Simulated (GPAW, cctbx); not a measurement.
## Bonding in CaBr2 as X-rays see it

Aim: compute the bonding part of the density of CaBr2, find which reflections carry it, and see how it biases an ordinary refinement.

The structure was built from the rutile structure type, with a starting volume within about 10 % of a database entry's, and then relaxed; it need not be the stable form. All numbers below are calculated.

**1. Find the equilibrium geometry**

The density hangs on the geometry, so cell and atoms are relaxed first, with the symmetry held. The cutoff is set higher than for the density because stress converges slowly with plane waves.

Settings: GPAW 26.7.0, PBE, 570 eV, 3×2×2 k-points (along the axes of the calculation cell), Fermi–Dirac width 0.05 eV, BFGS to 0.03 eV/Å.

```text
cell
1.0
     0.000000000    0.000000000    4.362472055
     6.609806143    0.000000000    0.000000000
     0.000000000    6.609806143    0.000000000
Ca Br
2 4
Direct
0.000000000 0.000000000 0.000000000
0.500000000 0.500000000 0.500000000
0.000000000 0.304000000 0.304000000
0.000000000 0.696000000 0.696000000
0.500000000 0.196000000 0.804000000
0.500000000 0.804000000 0.196000000
```

```console
$ OMP_NUM_THREADS=1 mpirun -n 4 gpaw python run.py > gpaw.log
```

```text
BFGS:    0      -22.670231        0.567943
BFGS:    1      -22.683769        0.540912
BFGS:    2      -22.804450        0.122401
BFGS:    3      -22.807205        0.101810
...
BFGS:   11      -22.816052        0.040084
BFGS:   12      -22.816929        0.039489
BFGS:   13      -22.817702        0.023036
cell  4.4104 6.8550 6.8550  90.00 90.00 90.00
volume 207.252 A^3, largest force 0.001 eV/A, largest stress 0.11 GPa
```

After 13 steps the volume has changed by +8.7 % and the energy by -0.147 eV; the largest stress left is 0.11 GPa. It took 73 s on 4 cores of Arm Neoverse V1 (shared host), peak memory 0.99 GiB.

Relaxed structure: P4_2/mnm (no. 136), a = 6.8550 Å, b = 6.8550 Å, c = 4.4104 Å, α = 90.00°, β = 90.00°, γ = 90.00°.

| atom | mult. | x | y | z |
| --- | --- | --- | --- | --- |
| Br1 | 4 | 0.3031 | 0.3031 | 0 |
| Ca1 | 2 | 0 | 0 | 0 |

**2. Density and charge transfer**

X-rays see the whole electron density, so the PAW density is rebuilt with its core regions. Subtracting spherical free atoms from the same code cancels the cores and leaves the deformation density Δρ, the part due to bonding.

Settings: PBE, 450 eV, 4×3×3 k-points (along the axes of the calculation cell), Fermi–Dirac width 0.05 eV; primitive cell of 6 atoms.

```console
$ OMP_NUM_THREADS=1 mpirun -n 4 gpaw python run.py > gpaw.log
```

```text
|iter:   1|       0s |  -22.655711 | -0.13 |       |
|iter:   2|       1s |  -22.779424 | -1.44 | -1.30 |
|iter:   3|       1s |  -22.940522 | -1.65 | -1.32 |
...
|iter:   8|       5s |  -22.802545c| -6.31 | -3.67 |
|iter:   9|       6s |  -22.802545c| -7.21 | -4.28c|
|iter:  10|       6s |  -22.802545c| -7.62c| -4.89c|
```

```text
grid (48, 70, 70)  electrons 180.000  moved by bonding 1.190 e
deformation density beyond 0.5 A of the nuclei: max 0.078, min -0.034 e/A^3
atom        x       y       z   Voronoi charge  moment
Br1    0.0000  0.3031  0.3031     -0.113       0.00
Br2    0.0000  0.6969  0.6969     -0.113       0.00
Br3    0.5000  0.1969  0.8031     -0.113       0.00
Br4    0.5000  0.8031  0.1969     -0.113       0.00
Ca5    0.0000  0.0000  0.0000      0.226       0.00
Ca6    0.5000  0.5000  0.5000      0.226       0.00
mean inner potential of superposed free atoms 10.847 V
total magnetic moment 0.000 muB
```

Deformation density in a plane through the shortest contact of the Br atom at the origin, in 0.01 e/Å³ (clipped at ±99); x from -1.6 to 4.5 Å, y from 2.4 down to -2.4 Å:

```text
  0   0   4   5   4  -1   0   2   3  -2  -2   1   1   0   0  -1
 -2  -2   0   3   0  -2  -2   0   1   2   5   6   3   0  -1  -1
 -2  -2   0   2   1   0  -1  -1   0   2   4   4   1  -1  -1  -1
 -1  -1   2   5   5   2   0  -1  -1  -1   1   1  -1  -2  -2  -1
 -1   0   3   5   4   1   2   0  -1  -2   1   4   0  -2  -2   1
  0   0   1  -1   .  -3   3   3   0   0   3   .   2   1   0   3
  0   1   0   .   .   .   5   5   2   3   .   .   .   4   2   4
 -1   2   4   0   .  -1   5   4   1   1   4   .   3   1   0   3
 -1   2   5   4   0   0   2   1  -1  -2   0   4   1  -1  -2   0
  0   1   3   3   1   0   0  -1  -2  -2  -1   1   1  -1  -1  -1
  6   1   0   0   0  -1  -1  -1  -1  -1   1   4   4   2   0  -1
  .   3  -2  -2  -2  -1  -1  -1  -1   0   3   6   5   2   1   0
  .   2  -2  -3  -2  -1  -1  -1  -1   0   1   1  -2  -3   2   3
```

Atoms in or within 0.15 Å of the plane: Br (0.0, 0.0), Ca (2.9, 0.0) Å. Dots mark points within about 0.45 Å of a nucleus; large values next to them are atomic features.

Br gains most (-0.11 e) and Ca loses most (+0.23 e), as electronegativity suggests. Such charges fall far short of formal ones, since overlapping free atoms already put density on their neighbours. Along the shortest contact from the Br atom at the map's origin, Br–Ca at 2.92 Å, Δρ is +0.03 e/Å³ at the midpoint and highest, +0.07, 2.26 Å from Br (points within 0.5 Å of a nucleus left out): little piles up between the atoms, as in an ionic contact (the run has a band gap). Point values carry grid noise of about 0.01 e/Å³. The run needed 10 iterations, 12 s.

**3. Structure factors**

The Fourier components of Δρ, added to those of the free atoms, give the static X-ray structure factors; the Mott–Bethe relation turns them into the Fourier components V of the potential that fast electrons feel.

```text
static structure factors of the conventional cell: F in electrons, V (Mott-Bethe) in volts
   h  k  l      d  |F| table  |F| free   |F| DFT   change   |V| free  |V| DFT  change %
   1  1  0  4.8472    48.295    48.406    48.519    0.113     3.428    3.370     -1.7
   1  0  1  3.7090     8.001     7.947     8.073    0.126     0.644    0.682      6.0
   2  0  0  3.4275    63.508    63.494    63.705    0.211     1.689    1.634     -3.2
   1  1  1  3.2621   106.906   106.949   107.470    0.521     4.247    4.125     -2.9
   2  1  0  3.0656    68.886    68.922    69.243    0.321     2.685    2.618     -2.5
   2  1  1  2.5173    57.287    57.309    57.499    0.190     2.621    2.594     -1.0
   2  2  0  2.4236    96.070    96.118    96.305    0.186     3.936    3.912     -0.6
   0  0  2  2.2052   133.516   133.577   133.531   -0.046     4.993    4.998      0.1
   3  1  0  2.1677     2.185     2.199     2.182   -0.017     0.376    0.374     -0.5
   2  2  1  2.1240    40.164    40.183    40.268    0.085     1.337    1.328     -0.6
   3  0  1  2.0289   112.970   113.000   112.936   -0.065     4.083    4.089      0.1
   1  1  2  2.0072    36.985    36.993    37.007    0.014     1.605    1.604     -0.1
   3  1  1  1.9455    51.809    51.816    51.725   -0.091     1.641    1.648      0.5
   3  2  0  1.9012    33.621    33.622    33.388   -0.234     1.050    1.069      1.8
```

The largest X-ray change is +0.52 e on 111, 0.5 % of |F|. For electrons V goes as (Z − F)/g², so a change of F counts against Z − F, which is small at low angle and wherever the atoms' terms cancel: |V| of 101 moves by +6.0 % (0.64 to 0.68 V) against +1.6 % in |F|. The last three rows still change by up to 0.23 e; the table stops while the angles are still low. The tabulated Hartree–Fock atoms differ from the free DFT atoms by up to 0.11 e, so the choice of reference atom matters too.

**4. The functional ladder**

The same geometry is run with other functionals, to see whether the bonding signal is larger than the spread between approximations. Free atoms are LDA for LDA and PBE otherwise; meta-GGAs and hybrids keep PBE cores. Any other changed setting is in the row's label.

| run | ΔF 111 (e) | ΔF 210 (e) | ΔF 200 (e) | q(Br) (e) | moved (e) | time |
| --- | --- | --- | --- | --- | --- | --- |
| PBE | +0.521 | +0.321 | +0.211 | -0.113 | 1.190 | 12 s |
| LDA | +0.449 | +0.277 | +0.164 | -0.106 | 1.074 | 11 s |
| r2SCAN | +0.562 | +0.347 | +0.290 | -0.138 | 1.285 | 90 s |
| PBE 150 eV (unsound) | +0.533 | +0.327 | +0.294 | -0.132 | 1.160 | 4.7 s |

At the base's settings ΔF(111) spans +0.449 to +0.562 e, a spread of 22 % of the PBE value; over the three listed reflections the spread is at most 60 %, so the sign holds and the size hangs on the functional. The run marked unsound (cutoff far too low) misses ΔF(111) by 0.012 e. Times are from shared hosts.

**5. Refining ordinary atoms against data with bonding**

Routine crystallography fits spherical atoms. To see the bias, intensities are simulated from tabulated atoms plus the DFT change ΔF, so that bonding alone can misfit (12986 reflections of the full sphere, merged to the counts below, to 0.4 Å, 1.5 % proportional noise plus counting noise, assumed isotropic U as listed, Δρ smeared by the mean U) and refined with cctbx over different ranges.

| range | data | R1 | GooF | U Br1 (true 0.0058) | U Ca1 (true 0.007) | largest shift (Å) | Δρ max, min (e/Å³) |
| --- | --- | --- | --- | --- | --- | --- | --- |
| all data | 963 | 0.0048 | 1.01 | 0.0058 | 0.0070 | 0.0000 | 0.21, -0.20 |
| low resolution, d > 0.84 | 116 | 0.0030 | 1.01 | 0.0058 | 0.0071 | 0.0000 | 0.07, -0.07 |
| high order, d < 0.75 | 803 | 0.0057 | 0.98 | 0.0058 | 0.0070 | 0.0000 | 0.21, -0.18 |
| occupancies free, d > 0.7 | 196 | 0.0034 | 1.08 | 0.0058 | 0.0071 | 0.0000 | 0.09, -0.10 |

With all data GooF is 1.01, so at this noise the bonding hardly shows; the top residual peak, near noise level, lies 1.54 Å from Ca and 1.56 Å from Br, between them. No U is off by more than 3 s.u. at low resolution. With Br1 held at 1 and the scale free, the other occupancies refine to Ca1 1.001(0.002), within three s.u. of full.

**6. Answer**

Bonding moves 1.19 e in the primitive cell of CaBr2 and changes the structure factors of the conventional cell in the table above by at most 0.52 e (111, 0.5 %), and among reflections above 2 % of the strongest by up to 1.6 % (101). The shortest bond, Br–Ca, has Δρ = +0.03 e/Å³ at its midpoint, which with the charge transfer marks a mainly ionic contact. At the base's settings ΔF(111) spans +0.449 to +0.562 e, a spread of 22 % of the PBE value; over the three listed reflections the spread is at most 60 %, so the sign holds and the size hangs on the functional. With all data GooF is 1.01, so at this noise the bonding hardly shows. Limits: static density, frozen cores, no spin–orbit coupling.

[Outputs are excerpts: Python notices, other lines and further rows are left out; steps that failed or that the build refused (PBEsol, TPSS) are not shown.]

[Logs are printed without paths, hosts, clocks, repeated set-up lines and the standing remarks that a program may print on its own settings, such as how far it seeks lower states.]
